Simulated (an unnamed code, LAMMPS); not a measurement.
# A ladder of settings on glassy 67P2O5-33MgO (mol %) (80 atoms), part 3 of 4

Aim: see how far forces, energy, pressure and gap of glassy 67P2O5-33MgO (mol %) (80 atoms) move when the settings change, and what each change costs. A setting counts as converged where the r.m.s. difference of forces stays under 1 % of the r.m.s. force.

unnamed code; Kohn-Sham DFT, PBE, PAW (set soft_2), plane waves.

The cell: 20 P, 5 Mg and 55 O. The quench rate of 25 K/ps is orders of magnitude faster than experiment. The starting topology of bonds comes from the classical model. Only the Γ point is sampled in the main run, in a cell whose shortest periodic width is 10 Å.

So far. Step 7 (K-mesh 2×2×2): Forces differ from the reference by 7.5 meV/Å r.m.s., 0.56 % of their size, within a tolerance of 1 %; the energy by -1.0 meV/atom. It took 2 min and 10 cycles; the reference's time can't be set against it, since the two runs asked for unlike analyses. Step 8 (Charge -1 (smearing 0.025 eV, spin polarised)): Forces differ from the reference by 193 meV/Å r.m.s., 14 % of their size. It took 2.5 times the reference's time (shared host, so rough).

## 9. Functional HSE06

HSE06 mixes in a quarter of exact exchange at short range, which counters self-interaction, at a higher cost.

This step: Kohn-Sham DFT, HSE06, PAW (set soft_2), plane waves (unnamed code).

input.yaml reads:

```yaml
crystal:
  lattice:
    - [10.3354, 0.0, 0.0]
    - [0.0, 10.3354, 0.0]
    - [0.0, 0.0, 10.3354]
  atoms:
    [... the 80 atom lines of step 3 ...]
kpoints:
  mp_grid: { grid: [1, 1, 1] }
hamiltonian:
  xc: hse06
scf:
  occupations: { method: fermi_dirac, width: 0.05 }
output:
  forces: true
  stress: true
  populations: true
  dos:
    method: { smearing: { sigma: 0.1 } }
    de: 0.1
    projected: { site_lists: { Mg: [Mg], O: [O], P: [P] } }
  eigenvalues: true
```

On the command line:

```sh
> dft run input.yaml --threads 4 --pin off --max-ram 8192MiB --backend cpu --events-out ev --progress --plain --runs-dir out
```

Numbers of over 12 decimals in the logs are rounded to 6 here.

The program printed:

```text
Warning: output.stress: scf.convergence.dr2_threshold = 1e-7 eV (the SCF's general default) is looser than the 1.6e-9 eV advised for a printed stress (1e-10 eV for each atom of the cell: 80, of which 16 are counted). What an SCF threshold leaves in a stress goes as its square root, and in the free energy as the threshold itself, and one threshold admits the most on a small cell: [...]
Warning: output.stress: scf.exx.energy_threshold = 1e-6 eV is looser than the 1.6e-7 eV advised for a stress under a hybrid functional (1e-8 eV for each atom of the cell: 80, of which 16 are counted). Every SCF of the exchange loop can meet its threshold on dr2 while the loop round them stops early: [...]
exact exchange: scf.exx.singularity resolves to wigner_seitz, which cuts the screened interaction at the faces of the exchange supercell's Wigner-Seitz cell, so that each pair interacts once, at the shortest of its separations (the periodic images that this leaves out come, [...]
[...]
Crystal: 80 atoms, lattice volume = 1104.033 Å³
Basis set: ecut = 420 eV, 21631 PW (Γ), exchange–correlation on 144×144×144 points (8 copies of the dense FFT grid, shifted against one another)
Bands: 320, of which v1, the nominal top of the filled ones, is band 240 counted from 1 (239 counted from 0)
Symmetry: 1 space group operations
[...]
k-points: 1
[...]
SCF iter   1: F=—  HF=-55961.536429 eV  |F-HF|=—  |Δ(HF+E_count)|=         —  Δρ=4.60e-3  dr2=3.29e-1  ethr=1.77e-3  ⟨swp⟩=20.0  Hψ=1823  notcnv=4
[...]
SCF iter   4: F=—  HF=-55961.467065 eV  |F-HF|=—  |Δ(HF+E_count)|=   2.90e-3  Δρ=5.85e-4  dr2=2.38e-3  ethr=2.26e-6  ⟨swp⟩=5.0  Hψ=636  notcnv=0  defer=4
SCF iter   5: F=-55961.467537 eV  HF=-55961.467481 eV  |F-HF|=5.60e-5  |Δ(HF+E_count)|=   4.15e-4  Δρ=1.90e-4  dr2=1.93e-4  ethr=4.95e-7  ⟨swp⟩=5.0  Hψ=668  notcnv=0  defer=4
SCF 1 stopped early in 5 iterations: F = -55961.467537 eV  dr2 = 1.93e-4
[...]
Exchange kernel: α = 0.2500, screened, ω = 0.2079 Å⁻¹, Wigner–Seitz truncation, v(0) = 921.3916 eV·Å³, q-mesh 1×1×1, nearest image of the exchange supercell L = 10.34 Å, pair-density grid 50×50×50, without the augmentation charges, whose exchange is taken in its separable form (sized by the pseudopotential files, [...]
Frozen-core exchange: fock
SCF iter   1: F=—  HF=-55965.108354 eV  |F-HF|=—  |Δ(HF+E_count)|=         —  Δρ=8.27e-3  dr2=7.35e-1  ethr=4.02e-7  ⟨swp⟩=18.0  Hψ=1909  notcnv=0
[...]
SCF iter   6: F=—  HF=-55965.010759 eV  |F-HF|=—  |Δ(HF+E_count)|=   6.69e-4  Δρ=2.65e-4  dr2=8.48e-4  ethr=4.02e-7  ⟨swp⟩=4.0  Hψ=753  notcnv=0
SCF iter   7: F=-55965.010534 eV  HF=-55965.010549 eV  |F-HF|=1.43e-5  |Δ(HF+E_count)|=   2.11e-4  Δρ=4.58e-5  dr2=2.15e-5  ethr=1.56e-7  ⟨swp⟩=4.0  Hψ=607  notcnv=0
SCF 2 stopped early in 7 iterations: F = -55965.010534 eV  dr2 = 2.15e-5
  Residual-converged pass: ⟨swp⟩=5.0  Hψ=1043  notcnv=0  max |occ|·‖R‖ = 5.3e-6 eV (tolerance 6.7e-6 eV)  dr2=1.96e-5  dr2_onsite=9.81e-7  max |Δocc| = 1.7e-21
hybrid outer 1: dexx = +1.943e-1 eV, tail = 2.75e-4 eV
[...]
Frozen-core exchange: fock
SCF iter   1: F=—  HF=-55965.007981 eV  |F-HF|=—  |Δ(HF+E_count)|=         —  Δρ=3.82e-5  dr2=8.69e-6  ethr=2.86e-7  ⟨swp⟩=18.0  Hψ=1009  notcnv=0
[...]
SCF iter   5: F=-55965.007984 eV  HF=-55965.007984 eV  |F-HF|=4.42e-9  |Δ(HF+E_count)|=   1.85e-9  Δρ=1.14e-6  dr2=1.18e-8  ethr=7.48e-12  ⟨swp⟩=5.0  Hψ=786  notcnv=0  defer=3
SCF 3 converged in 5 iterations: F = -55965.007984 eV  dr2 = 1.18e-8
[...]
hybrid outer 2: dexx = +3.698e-6 eV, tail = 6.44e-8 eV, Δε = 1.42e-3 eV (about 2.54e-5 eV left of the loop's levels), ΔF = 1.25e-2 eV/Å (tail 1.02e-3)
hybrid SCF converged: 2 outer / 12 inner (+5 warm-up), last move |dexx| = 3.70e-6 eV, tail = 6.44e-8 eV
Stability not checked: this state was not tested for a lower state beside it, because the functional holds exact exchange (a hybrid, or Hartree-Fock), whose exchange loop this test does not read (fock_operator; see scf.lower_state_search)
Free energy (F): -55965.007984 eV
Frozen-core exchange: fock
[...]
Internal energy: -55965.007984 eV  (E = F + TS)
E sigma→0 (E₀):  -55965.007984 eV
Fermi energy:    4.254349 eV
[...]
Σ components = -55965.007984   (vs F -55965.007984, Δ=0.00e0)
--- Forces (eV/Å), atoms counted from 1 ---
  atom   1  P     -0.61692948    -0.69054357    -4.23255461
  atom   2  P      4.67690217     1.59745332    -0.65703146
  atom   3  P      1.13526841     1.43298553     2.65121172
  atom   4  P     -0.74026766     3.59952639     0.66000697
[...]
atom  80  O     -1.06460141    -0.62041271    -0.65246810
  max |Σ_I F_I| component: 4.73e-4 eV/Å
--- Stress (GPa, compression-positive) ---
       -5.929628      -0.782953      -1.288897
       -0.782951      -7.579851      -0.805330
       -1.288900      -0.805331      -5.976763
  P = ⅓ Tr σ = -6.4954 GPa (-64.954 kbar)
--- Band table (eV) ---
[...]
--- Löwdin populations: 80 sites ---
  site symbol       q [e]
     0      P      2.7235
     1      P      2.7327
     2      P      2.7026
[...]
79      O      6.9690
  spilling = 0.016726 (of n_electrons = 480.000000)
```

It took 3.2 min on 4 threads of Arm Neoverse V2, shared host; peak memory 2.9 GiB; 12 min of CPU time.

The program notes that the exchange threshold is loose for the stress and the SCF threshold is loose for the stress.

Forces differ from the reference by 322 meV/Å r.m.s., 24 % of their size; the pressure by -6.1 GPa and the gap by +1.7 eV. It took 3.2 min and 17 cycles; the reference's time can't be set against it, since the two runs asked for unlike analyses.

Numbers from this run:

```yaml
free_energy: -55965.0080 eV
free_energy_per_atom: -699.5626 eV/atom
scf_cycles: 17
pressure: -6.495 GPa
r_m_s_force_component: 1.377 eV/Å
longest_force: 5.422 eV/Å
fermi_energy: 4.254 eV
spacing_of_highest_filled_and_lowest_empty_level: 3.764 eV
spilling_of_the_projection: 0.01673
```

Length of the force by element and coordination:

```
element  coordination  atoms  mean length of the force (eV/Å)  spread  least  most
     Mg           all      5                             1.12   0.300  0.784  1.67
      O           all     55                             1.66   0.819  0.432  3.93
      O             1      9                             1.45   0.770  0.524  3.29
      O             2     43                             1.72   0.825  0.432  3.93
      O             3      3                             1.48   0.747  0.865  2.53
      P           all     20                             3.42    1.15   1.35  5.42
      P             4     17                             3.55   0.980   1.51  5.42
      P             5      2                             3.17    1.82   1.35  4.99
      P             6      1                             1.66       0   1.66  1.66
```

Density of states as counts of states in windows of 1 eV (from the Fermi level), total and the larger projections:

```
from (eV)  to (eV)  total   O p  P p  O s
      -10       -9   22.0  17.1  2.0  1.9
       -9       -8   31.2  25.9  2.4  1.8
       -8       -7   43.0  37.7  2.1  1.8
       -7       -6   35.7  31.7  1.5  1.4
       -6       -5   43.0  39.6  1.3  0.9
       -5       -4   41.1  38.5  1.1  0.5
       -4       -3   28.0  26.6  0.6  0.2
       -3       -2   20.9  19.9  0.5  0.1
       -2       -1    1.7   1.7  0.0  0.0
       -1        1    0.0   0.0  0.0  0.0
        1        2    2.0   0.2  0.3  0.5
        2        3    4.0   0.7  0.8  0.7
        3        4    6.1   0.8  1.2  1.1
        4        5    9.3   0.9  2.1  1.2
```

Between -26 and -10 eV lie 151 more states.

The stored curve holds about 418 of the 480 electrons; the rest, give or take the few that broadening carries across the Fermi level, lie in deeper levels below its range.

The levels nearest the highest filled one (over half full), pooled over k-points and spins:

```
level less the highest filled one (eV)  occupation
                                -0.516           2
                                -0.484           2
                                -0.459           2
                                -0.384           2
                                -0.273           2
                                     0           2
                                  3.76           0
                                  4.67           0
                                  4.79           0
                                  5.22           0
                                  5.57           0
                                  5.70           0
```

## 10. Dispersion D3(BJ)+ATM

Semilocal functionals miss long-range dispersion, so a term for it is added. Such a term doesn't depend on the density, so the levels stay.

This step: Kohn-Sham DFT, PBE+D3(BJ) with three-body term, PAW (set soft_2), plane waves (unnamed code).

input.yaml, as its differences from that of step 9:

```diff
@@ -10,3 +10,4 @@
 hamiltonian:
-  xc: hse06
+  xc: pbe
+  dispersion: d3bjatm
 scf:
@@ -18,3 +19,3 @@
   dos:
-    method: { smearing: { sigma: 0.1 } }
+    method: { smearing: { sigma: 0.08 } }
     de: 0.1
```

The program printed:

```text
[...]
Crystal: 80 atoms, lattice volume = 1104.033 Å³
Basis set: ecut = 420 eV, 21631 PW (Γ), exchange–correlation on 144×144×144 points (8 copies of the dense FFT grid, shifted against one another)
Bands: 320, of which v1, the nominal top of the filled ones, is band 240 counted from 1 (239 counted from 0)
Symmetry: 1 space group operations
[...]
k-points: 1
[...]
SCF iter   1: F=—  HF=-55971.482522 eV  |F-HF|=—  |Δ(HF+E_count)|=         —  Δρ=4.54e-3  dr2=3.18e-1  ethr=1.77e-3  ⟨swp⟩=7.0  Hψ=1634  notcnv=0  defer=57
[...]
SCF iter   9: F=—  HF=-55971.404185 eV  |F-HF|=—  |Δ(HF+E_count)|=   4.85e-7  Δρ=3.82e-6  dr2=1.54e-7  ethr=2.13e-10  ⟨swp⟩=3.0  Hψ=437  notcnv=0  defer=74
SCF iter  10: F=-55971.404186 eV  HF=-55971.404186 eV  |F-HF|=1.45e-8  |Δ(HF+E_count)|=   4.95e-8  Δρ=2.14e-6  dr2=4.38e-8  ethr=2.08e-11  ⟨swp⟩=18.0  Hψ=2093  notcnv=0
SCF 1 converged in 10 iterations: F = -55971.404186 eV  dr2 = 4.38e-8
[...]
SCF converged after 10 iterations
Free energy (F): -55971.404186 eV
[...]
Internal energy: -55971.404186 eV  (E = F + TS)
E sigma→0 (E₀):  -55971.404186 eV
Fermi energy:    4.566186 eV
[...]
Σ components = -55971.404186   (vs F -55971.404186, Δ=0.00e0)
--- Forces (eV/Å), atoms counted from 1 ---
  atom   1  P     -0.62595336    -0.63219300    -3.94520735
  atom   2  P      4.33012858     1.26708014    -0.77035063
  atom   3  P      0.93486677     1.32601929     2.44870200
  atom   4  P     -0.70108820     3.74680617     0.64288889
[...]
atom  80  O     -0.65621162    -0.09601934    -0.19482606
  max |Σ_I F_I| component: 3.03e-5 eV/Å
--- Stress (GPa, compression-positive) ---
       -1.588204      -0.796011      -1.191522
       -0.796009      -2.757008      -0.675059
       -1.191526      -0.675061      -1.578144
  P = ⅓ Tr σ = -1.9745 GPa (-19.745 kbar)
--- Band table (eV) ---
[...]
--- Löwdin populations: 80 sites ---
  site symbol       q [e]
     0      P      2.7956
     1      P      2.8135
     2      P      2.7774
[...]
79      O      6.9418
  spilling = 0.016667 (of n_electrons = 480.000000)
```

Wall time 15 s (4 threads); peak memory 1.3 GiB; 56 s of CPU time.

Forces differ from the reference by 10 meV/Å r.m.s., 0.78 % of their size; the pressure by -1.5 GPa.

## 11. Cutoff 500 eV

A higher cutoff tests whether the basis of the reference is converged. It goes from 420 to 500 eV.

This step: Kohn-Sham DFT, PBE, PAW (set soft_2), plane waves (unnamed code).

input.yaml, the sections that differ from step 10:

```yaml
hamiltonian:
  xc: pbe
output:
  forces: true
  stress: true
  populations: intrinsic
  dos:
    method: { smearing: { sigma: 0.15 } }
    de: 0.1
    projected: { site_lists: { Mg: [Mg], O: [O], P: [P] } }
  eigenvalues: true
basis:
  ecutwfc: "500 eV"
# crystal, kpoints, scf: as in step 10
```

The program printed:

```text
[...]
Crystal: 80 atoms, lattice volume = 1104.033 Å³
Basis set: ecut = 500 eV, 28113 PW (Γ), exchange–correlation on 160×160×160 points (8 copies of the dense FFT grid, shifted against one another)
Bands: 320, of which v1, the nominal top of the filled ones, is band 240 counted from 1 (239 counted from 0)
Symmetry: 1 space group operations
[...]
k-points: 1
[...]
SCF iter   1: F=—  HF=-55961.696211 eV  |F-HF|=—  |Δ(HF+E_count)|=         —  Δρ=4.64e-3  dr2=3.20e-1  ethr=1.77e-3  ⟨swp⟩=7.0  Hψ=1661  notcnv=0  defer=59
[...]
SCF iter   9: F=—  HF=-55961.611794 eV  |F-HF|=—  |Δ(HF+E_count)|=   5.42e-7  Δρ=4.22e-6  dr2=1.84e-7  ethr=2.11e-10  ⟨swp⟩=3.0  Hψ=564  notcnv=0  defer=74
SCF iter  10: F=-55961.611794 eV  HF=-55961.611794 eV  |F-HF|=1.07e-8  |Δ(HF+E_count)|=   4.42e-8  Δρ=2.09e-6  dr2=4.19e-8  ethr=2.08e-11  ⟨swp⟩=18.0  Hψ=2104  notcnv=0
SCF 1 converged in 10 iterations: F = -55961.611794 eV  dr2 = 4.19e-8
[...]
SCF converged after 10 iterations
Free energy (F): -55961.611794 eV
[...]
Internal energy: -55961.611794 eV  (E = F + TS)
E sigma→0 (E₀):  -55961.611794 eV
Fermi energy:    4.567043 eV
[...]
Σ components = -55961.611794   (vs F -55961.611794, Δ=0.00e0)
--- Forces (eV/Å), atoms counted from 1 ---
  atom   1  P     -0.65247768    -0.63848661    -3.91776950
  atom   2  P      4.30984622     1.26319291    -0.77956531
  atom   3  P      0.91468899     1.34724013     2.44408156
  atom   4  P     -0.69262508     3.73237372     0.61895737
[...]
atom  80  O     -0.65449618    -0.09052343    -0.19251095
  max |Σ_I F_I| component: 4.14e-5 eV/Å
--- Stress (GPa, compression-positive) ---
       -0.026130      -0.805019      -1.193393
       -0.805016      -1.215266      -0.677418
       -1.193397      -0.677420      -0.021662
  P = ⅓ Tr σ = -0.4210 GPa (-4.210 kbar)
--- Band table (eV) ---
[...]
--- intrinsic populations: 80 sites ---
  site symbol       q [e]
     0      P      2.8288
     1      P      2.8456
     2      P      2.8158
[...]
79      O      7.0781
  spilling = 0.000000 (of n_electrons = 480.000000)
```

The job ended after 18 s (4 threads; peak memory 1.6 GiB).

Forces differ from the reference by 0.98 meV/Å r.m.s., 0.073 % of their size, well within a tolerance of 1 %; the energy by -3.6 meV/atom and the pressure by +0.020 GPa.

## 12. Another try, on a changed input

The input is spoilt on purpose; the run shows how that looks.

input.yaml, the sections that differ from step 11:

```yaml
scf:
  occupations: { method: fermi_dirac, width: 0.05 }
  max_iter: 100
output:
  forces: true
ENCUT: 0.3
# crystal, kpoints, hamiltonian: as in step 11
# basis: removed
```

The program printed:

```text
Error: YAML parse error: error: line 96 column 1: unknown field `ENCUT`, expected one of crystal, accuracy, basis, kpoints, hamiltonian, magnetization, projection, total_charge, correlation, batch, efield, external_charges, scf, relax, neb, saddle, [...]
  --> <input>:96:1
   |
94 | output:
95 |   forces: true
96 | ENCUT: 0.3
   | ^ unknown field `ENCUT`, expected one of crystal, accuracy, basis, kpoints, hamiltonian, magnetization, projection, total_charge, correlation, batch, efield, external_charges, scf, relax, neb, saddle, md, ramp, phonons, dielectric, real_time, elastic, magnetic_configurations, gw, evaluate, workflow, output, checkpoint, execution
```

Wall time 0.02 s (4 threads); peak memory 0.021 GiB.

The run ended with an error.

The program's message: “Error: YAML parse error: error: line 96 column 1: unknown field `ENCUT`, expected one of crystal, accuracy, basis, kpoints, hamiltonian, magnetization, projection, total_charge, correlation, batch, ef …”

The fault in the input: a keyword of another program (ENCUT = 0.3). The fix is to take the foreign keyword out.

## 13. What each setting buys

Each row is set against the plane-wave reference (Kohn-Sham DFT, PBE, PAW (set soft_2), plane waves; r.m.s. force component 1.34 eV/Å). Energies are set beside the reference only for runs with its functional, potentials and electron count. The program adds a Pulay correction for the finite basis to its stress, so pressure follows the cutoff otherwise than in a code without one. Times are for 4 threads of Arm Neoverse V2, shared host. The reference's time includes grids, which some other runs skip.

```
                                          run  Δ force, r.m.s. (meV/Å)  share of r.m.s. force (%)  Δ energy (meV/atom)  Δ pressure (GPa)  Δ gap (eV)  cycles     time  host memory (GiB)
                                    reference                        -                          -                    -                 -           -      10     14 s                1.3
                                accuracy high                    0.013                      0.001                    0                 0           0      13     16 s                1.4
                              functional RPBE                     75.8                       5.67                    -              3.00      0.0377      10     13 s                1.3
                                cutoff 600 eV                    0.979                     0.0733                -4.18            0.0175      7.0e-4      10     23 s                2.0
                                 k-mesh 2×2×2                     7.55                      0.565                -1.00            0.0189     -7.0e-4      10    2 min                6.3
charge -1 (smearing 0.025 eV, spin polarised)                      193                       14.5                    -                 -           -      15     35 s                2.1
                             functional HSE06                      322                       24.1                    -             -6.05        1.74      17  3.2 min                2.9
                        dispersion D3(BJ)+ATM                     10.4                      0.780                    -             -1.53           0      10     15 s                1.3
                                cutoff 500 eV                    0.981                     0.0735                -3.58            0.0204       0.001      10     18 s                1.6
```

(Part 3 of 4 ends here.)

[Logs are printed without paths, hosts, clocks, repeated set-up lines and the standing remarks that a program may print on its own settings, such as how far it seeks lower states.]

[Hosts, paths, dates, database ids (printed as entryN), source tags and the programs' standing remarks are cut or masked in the printed files.]
